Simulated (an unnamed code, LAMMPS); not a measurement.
# A ladder of settings on Al55Cu45 (at. %) with crystalline order left by the classical run (74 atoms)

One fixed geometry of Al55Cu45 (at. %) with crystalline order left by the classical run (74 atoms) is solved on a ladder of settings. A setting counts as converged where the r.m.s. difference of forces stays under 1 % of the r.m.s. force.

Main program and level: unnamed code; Kohn-Sham DFT, PBE, PAW (set soft_2), plane waves.

Most raw output is cut from this account.

## 1. The structure

The cell holds 74 atoms: 41 Al and 33 Cu. Cell: a = 10.231 Å, b = 10.231 Å, c = 10.231 Å, α = 90.0°, β = 90.0°, γ = 90.0°. 74 atoms (41 Al, 33 Cu) placed at random at 4.42 g/cm³, melted at 1800 K for 10 ps at fixed volume with the EAM Al-Cu potential (Cai and Ye, Phys. Rev. B 54, 8398 (1996)). Quenched from 1800 K to 300 K at 5 K/ps and zero pressure, held 5 ps.

What the set-up can't give: The quench rate of 5 K/ps is orders of magnitude faster than experiment, which tends to freeze in extra defects. The starting topology of bonds comes from the classical model, and needn't be the one that DFT or experiment would give.

## 2. How the cell was made

A classical potential supplies the starting structure, since it reaches far longer times than DFT.

This step: classical MD, EAM Al-Cu potential (Cai and Ye, Phys. Rev. B 54, 8398 (1996)) (LAMMPS 22 Jul 2025 - Update 4).

Input file in.lmp:

```
# melt-quench of Al41Cu33
units metal
atom_style atomic
boundary p p p
region box block 0 10.6335 0 10.6335 0 10.6335
create_box 2 box
mass 1 26.9815   # Al
mass 2 63.5460   # Cu
create_atoms 1 random 41 371645 NULL overlap 1.82 maxtry 2000
create_atoms 2 random 33 371652 NULL overlap 1.82 maxtry 2000
pair_style eam/alloy
pair_coeff * * AlCu.eam.alloy Al Cu
neigh_modify delay 0 every 1 check yes
thermo_style custom step time temp pe press density
thermo_modify norm yes
timestep 0.002
thermo 100
min_style cg
minimize 1e-4 1e-4 200 2000
reset_timestep 0
velocity all create 1800 371646 mom yes dist gaussian
fix lim all nve/limit 0.05
fix lan all langevin 1800 1800 0.2 371647 zero yes
thermo 500
run 1000 post no
unfix lim
unfix lan
thermo 833
fix md all nvt temp 1800 1800 0.2
run 5000 post no
unfix md
thermo 15000
fix md all npt temp 1800 300 0.2 iso 0 0 2
run 150000 post no
unfix md
thermo 1250
fix md all npt temp 300 300 0.2 iso 0 0 2
run 2500 post no
unfix md
write_dump all custom glass.dump id type xs ys zs modify sort id
```

Command:

```bash
lmp -in in.lmp -log none -nocite
```

## 3. Plane-wave single point

This run is the reference for what follows, at a cutoff of 420 eV.

Input file input.yaml:

```yaml
crystal:
  lattice:
    - [10.23077, 0.0, 0.0]
    - [0.0, 10.23077, 0.0]
    - [0.0, 0.0, 10.23077]
  atoms:
    - { symbol: Al, position: [0.92547, 0.10423, 0.59036] }
    - { symbol: Al, position: [0.87565, 0.30846, 0.75945] }
    - { symbol: Al, position: [0.64992, 0.94029, 0.93602] }
    - { symbol: Al, position: [0.9112, 0.78021, 0.58739] }
    - { symbol: Al, position: [0.86367, 0.94319, 0.77457] }
    - { symbol: Al, position: [0.62339, 0.34836, 0.29946] }
    - { symbol: Al, position: [0.65896, 0.49357, 0.7552] }
    - { symbol: Al, position: [0.66299, 0.75309, 0.71283] }
[... 62 atom lines left out ...]
    - { symbol: Cu, position: [0.32529, 0.62897, 0.4483] }
    - { symbol: Cu, position: [0.6983, 0.13416, 0.70603] }
    - { symbol: Cu, position: [0.61959, 0.12862, 0.12829] }
    - { symbol: Cu, position: [0.77586, 0.76833, 0.3539] }
kpoints:
  mp_grid: { grid: [2, 2, 2] }
hamiltonian:
  xc: pbe
scf:
  occupations: { method: fermi_dirac, width: 0.1 }
output:
  forces: true
  stress: true
  populations: true
  dos:
    method: { smearing: { sigma: 0.15 } }
    de: 0.1
    projected: { site_lists: { Al: [Al], Cu: [Cu] } }
  eigenvalues: true
  write_density: true
  write_potential: true
  volumetric_format: npy
  elf: true
```

Command:

```bash
dft run input.yaml --threads 4 --pin off --max-ram 8192MiB --backend cpu --events-out ev --progress --plain --runs-dir out
```

Wall time 3.9 min (4 threads of Arm Neoverse V1, shared host); peak memory 5.9 GiB; 15 min of CPU time.

The program notes that it cut back its work space to fit the memory limit.

Numbers from this run:

```yaml
free_energy: -240669.9524 eV
free_energy_per_atom: -3252.2967 eV/atom
scf_cycles: 10
pressure: 0.01028 GPa
r_m_s_force_component: 0.4399 eV/Å
longest_force: 1.487 eV/Å
fermi_energy: 11.27 eV
levels_partly_filled_by_over_2_per_cent: 79
spilling_of_the_projection: 0.007233
```

The r.m.s. force component of 0.44 eV/Å and the pressure of 0.010 GPa set the scale for the differences below.

## 4. Functional RPBE

This functional strengthens the gradient correction of exchange, which tends to weaken binding against PBE.

This step: Kohn-Sham DFT, RPBE, PAW (set soft_2), plane waves (unnamed code).

input.yaml, the sections that differ from step 3:

```yaml
hamiltonian:
  xc: rpbe
output:
  forces: true
  stress: true
  populations: intrinsic
  dos:
    method: { smearing: { sigma: 0.1 } }
    de: 0.1
    projected: { site_lists: { Al: [Al], Cu: [Cu] } }
  eigenvalues: true
# crystal, kpoints, scf: as in step 3
```

Elapsed: 3.6 min, on 4 threads; peak memory 5.9 GiB.

Forces differ from the reference by 29 meV/Å r.m.s., 6.5 % of their size; the pressure by +2.7 GPa.

## 5. Support functions low

With localised support functions most steps grow linearly with size, though the diagonalisation grows faster unless the density matrix is cut; this run measures error and cost at this size. The level low gives here a grid of 48×48×48 points and a radius of 3.74 Å.

This step: Kohn-Sham DFT, PBE, PAW (set soft_2), localised support functions (low) (unnamed code).

input.yaml, the sections that differ from step 4:

```yaml
hamiltonian:
  xc: pbe
scf:
  occupations: { method: fermi_dirac, width: 0.1 }
  eigensolver: { kind: { support_functions: { accuracy: low } } }
  max_iter: 150
output:
  forces: true
  stress: true
# crystal, kpoints: as in step 4
```

Wall time 3.1 min (4 threads); peak memory 2.3 GiB; 11 min of CPU time.

The program notes that the band table was not solved further than the SCF left it, the correction for the support functions is uncertain and it switched symmetry off.

Keys that differ from the reference: support_functions.accuracy = "low" and scf.max_iter = 150.

Forces differ from the reference by 1.0 meV/Å r.m.s., 0.23 % of their size, well within a tolerance of 1 %; the energy by -1.8 meV/atom. The two runs also began from different starting densities, which bears on cycles and time.

## 6. Dispersion D4

Semilocal functionals miss long-range dispersion, so a term for it is added. Such a term doesn't depend on the density, so the levels stay.

This step: Kohn-Sham DFT, PBE+D4, PAW (set soft_2), plane waves (unnamed code).

input.yaml, the sections that differ from step 5:

```yaml
hamiltonian:
  xc: pbe
  dispersion: d4
scf:
  occupations: { method: fermi_dirac, width: 0.1 }
output:
  forces: true
  stress: true
  populations: true
  dos:
    method: { smearing: { sigma: 0.1 } }
    de: 0.1
    projected: { site_lists: { Al: [Al], Cu: [Cu] } }
  eigenvalues: true
# crystal, kpoints: as in step 5
```

Run time: 3.6 min. Hardware: 4 threads; peak memory 5.9 GiB.

Forces differ from the reference by 5.5 meV/Å r.m.s., 1.3 % of their size; the pressure by -4.4 GPa.

## 7. Cutoff 500 eV

A higher cutoff tests whether the basis of the reference is converged. It goes from 420 to 500 eV.

This step: Kohn-Sham DFT, PBE, PAW (set soft_2), plane waves (unnamed code).

Edit input.yaml of step 6 so:

```diff
@@ -11,3 +11,2 @@
   xc: pbe
-  dispersion: d4
 scf:
@@ -19,3 +18,3 @@
   dos:
-    method: { smearing: { sigma: 0.1 } }
+    method: { smearing: { sigma: 0.15 } }
     de: 0.1
@@ -23 +22,3 @@
   eigenvalues: true
+basis:
+  ecutwfc: "500 eV"
```

Run time: 4.6 min. Hardware: 4 threads; peak memory 6.2 GiB.

Forces differ from the reference by 0.49 meV/Å r.m.s., 0.11 % of their size, well within a tolerance of 1 %; the energy by -1.3 meV/atom.

## 8. Support functions medium

The level medium is asked for. Here it resolves to the same grid and radius as in the run with support functions low, so the basis is not new.

This step: Kohn-Sham DFT, PBE, PAW (set soft_2), localised support functions (medium) (unnamed code).

input.yaml, the sections that differ from step 7:

```yaml
scf:
  occupations: { method: fermi_dirac, width: 0.1 }
  eigensolver: { kind: { support_functions: { accuracy: medium } } }
  max_iter: 150
output:
  forces: true
  stress: true
# crystal, kpoints, hamiltonian: as in step 7
# basis: removed
```

The job ended after 3.1 min (4 threads; peak memory 2.3 GiB; 11 min of CPU time).

Keys that differ from the reference: support_functions.accuracy = "medium" and scf.max_iter = 150.

Forces differ from the reference by 1.0 meV/Å r.m.s., 0.23 % of their size, well within a tolerance of 1 %; the energy by -1.8 meV/atom. The two runs also began from different starting densities, which bears on cycles and time.

## 9. Cutoff 250 eV

A lower cutoff means fewer plane waves; the question is what that does to the forces. It goes from 420 to 250 eV.

This step: Kohn-Sham DFT, PBE, PAW (set soft_2), plane waves (unnamed code).

input.yaml, the sections that differ from step 8:

```yaml
scf:
  occupations: { method: fermi_dirac, width: 0.1 }
output:
  forces: true
  stress: true
  populations: true
  dos:
    method: { smearing: { sigma: 0.15 } }
    de: 0.1
    projected: { site_lists: { Al: [Al], Cu: [Cu] } }
  eigenvalues: true
basis:
  ecutwfc: "250 eV"
# crystal, kpoints, hamiltonian: as in step 8
```

Wall time 1.7 min (4 threads); peak memory 4.9 GiB.

The program notes that the cutoff lies under the one recommended for these potentials.

Forces differ from the reference by 79 meV/Å r.m.s., 18 % of their size, far over a tolerance of 1 %; the energy by +1181 meV/atom and the pressure by +3.2 GPa. The setting is coarser than the default on purpose.

## 10. Γ point alone

Γ alone is the cheapest sampling; it is sound only if the cell is large enough.

input.yaml, the sections that differ from step 9:

```yaml
kpoints:
  mp_grid: { grid: [1, 1, 1] }
output:
  forces: true
  stress: true
  populations: intrinsic
  dos:
    method: { smearing: { sigma: 0.1 } }
    de: 0.1
    projected: { site_lists: { Al: [Al], Cu: [Cu] } }
  eigenvalues: true
# crystal, hamiltonian, scf: as in step 9
# basis: removed
```

The job ended after 24 s (4 threads; peak memory 1.6 GiB).

Forces differ from the reference by 127 meV/Å r.m.s., 29 % of their size, far over a tolerance of 1 %; the energy by -150 meV/atom and the pressure by -0.57 GPa. The setting is coarser than the default on purpose.

## 11. Cost against change

Each row is set against the plane-wave reference (Kohn-Sham DFT, PBE, PAW (set soft_2), plane waves; r.m.s. force component 0.440 eV/Å). Energies are set beside the reference only for runs with its functional, potentials and electron count. The program adds a Pulay correction for the finite basis to its stress, so pressure follows the cutoff otherwise than in a code without one. Times are for 4 threads of Arm Neoverse V1, shared host. The reference's time includes the DOS, ELF and grids, which some other runs skip.

```
                     run  Δ force, r.m.s. (meV/Å)  share of r.m.s. force (%)  Δ energy (meV/atom)  Δ pressure (GPa)  cycles     time  host memory (GiB)
               reference                        -                          -                    -                 -      10  3.9 min                5.9
         functional RPBE                     28.6                       6.50                    -              2.71      10  3.6 min                5.9
   support functions low                     1.00                      0.228                -1.83             0.017      15  3.1 min                2.3
           dispersion D4                     5.53                       1.26                    -             -4.38      10  3.6 min                5.9
           cutoff 500 eV                     0.49                      0.111                -1.32           -0.0029      10  4.6 min                6.2
support functions medium                     1.00                      0.228                -1.83             0.017      15  3.1 min                2.3
           cutoff 250 eV                     78.7                       17.9                 1181              3.20      11  1.7 min                4.9
           Γ point alone                      127                       29.0                 -150            -0.575      12     24 s                1.6
```

## 12. What the reference run shows

The comparisons rest on this run, so its electronic structure is set out here.

Neighbours are counted within 3.23 Å (Al-Al), 3.23 Å (Al-Cu), 3.23 Å (Cu-Cu).

Length of the force by element and coordination:

```
element  coordination  atoms  mean length of the force (eV/Å)  spread  least   most
     Al           all     41                             0.82   0.283  0.275   1.49
     Al            10      1                            0.503       0  0.503  0.503
     Al            11     11                            0.884   0.307  0.449   1.49
     Al            12     27                            0.817   0.275  0.275   1.32
     Al            13      2                            0.666  0.0326  0.634  0.699
     Cu           all     33                            0.535   0.285  0.115   1.28
     Cu            10      2                            0.360  0.0324  0.327  0.392
     Cu            11     11                            0.508   0.280  0.217   1.28
     Cu            12     18                            0.550   0.276  0.115   1.15
     Cu            13      2                            0.726   0.382  0.344   1.11
```

Density of states as counts of states in windows of 0.5 eV (from the Fermi level), total and the larger projections:

```
from (eV)  to (eV)  total  Cu d  Al p  Al s  Cu s
      -10     -9.5    2.8   0.0   0.9   1.2   0.7
     -9.5       -9    5.4   0.1   2.2   2.1   1.0
       -9     -8.5    6.6   0.1   2.9   2.4   1.2
     -8.5       -8    3.9   0.1   1.8   1.4   0.6
       -8     -7.5    7.5   0.4   3.7   2.4   1.0
     -7.5       -7    8.8   0.5   4.4   2.5   1.3
       -7     -6.5    6.9   0.7   3.4   1.8   0.9
     -6.5       -6   11.5   1.6   5.5   2.7   1.5
       -6     -5.5    9.7   2.4   4.0   2.0   1.1
     -5.5       -5   17.5   7.1   5.8   2.7   1.7
       -5     -4.5   27.7  17.2   6.1   2.1   2.1
     -4.5       -4   56.8  47.2   6.5   1.3   1.5
       -4     -3.5   84.9  75.5   7.0   1.0   0.9
     -3.5       -3   81.7  73.9   5.6   1.0   0.7
       -3     -2.5   68.7  61.5   4.7   1.2   0.8
     -2.5       -2   27.8  18.6   6.1   1.7   1.0
       -2     -1.5   15.1   6.5   5.8   1.4   0.8
     -1.5       -1   11.7   2.8   6.1   1.5   0.8
       -1     -0.5   13.6   2.7   6.7   2.2   1.1
     -0.5        0   12.5   2.0   5.6   2.6   1.5
        0      0.5   12.9   1.5   5.7   2.9   1.6
      0.5        1   12.8   1.3   5.4   2.9   1.9
        1      1.5   11.9   0.9   5.7   2.3   1.6
      1.5        2   15.0   0.9   7.2   2.8   1.9
        2      2.5   15.1   0.8   6.7   2.8   2.3
      2.5        3   12.0   0.5   5.3   2.2   1.7
```

Between -26 and -10 eV lie 4 more states.

The stored curve holds about 485 of the 750 electrons; the rest, give or take the few that broadening carries across the Fermi level, lie in deeper levels below its range.

The levels nearest the highest filled one (over half full), pooled over k-points and spins:

```
level less the highest filled one (eV)  occupation
                               -0.0518        1.28
                               -0.0324        1.19
                               -0.0235        1.15
                               -0.0223        1.14
                               -0.0197        1.13
                                     0        1.03
                                0.0083       0.987
                                 0.026       0.899
                                0.0276       0.891
                                0.0289       0.884
                                0.0308       0.875
                                0.0403       0.828
```

(Continued in part 2 of 2.)

[Logs are printed without paths, hosts, clocks, repeated set-up lines and the standing remarks that a program may print on its own settings, such as how far it seeks lower states.]

[Hosts, paths, dates, database ids (printed as entryN), source tags and the programs' standing remarks are cut or masked in the printed files.]
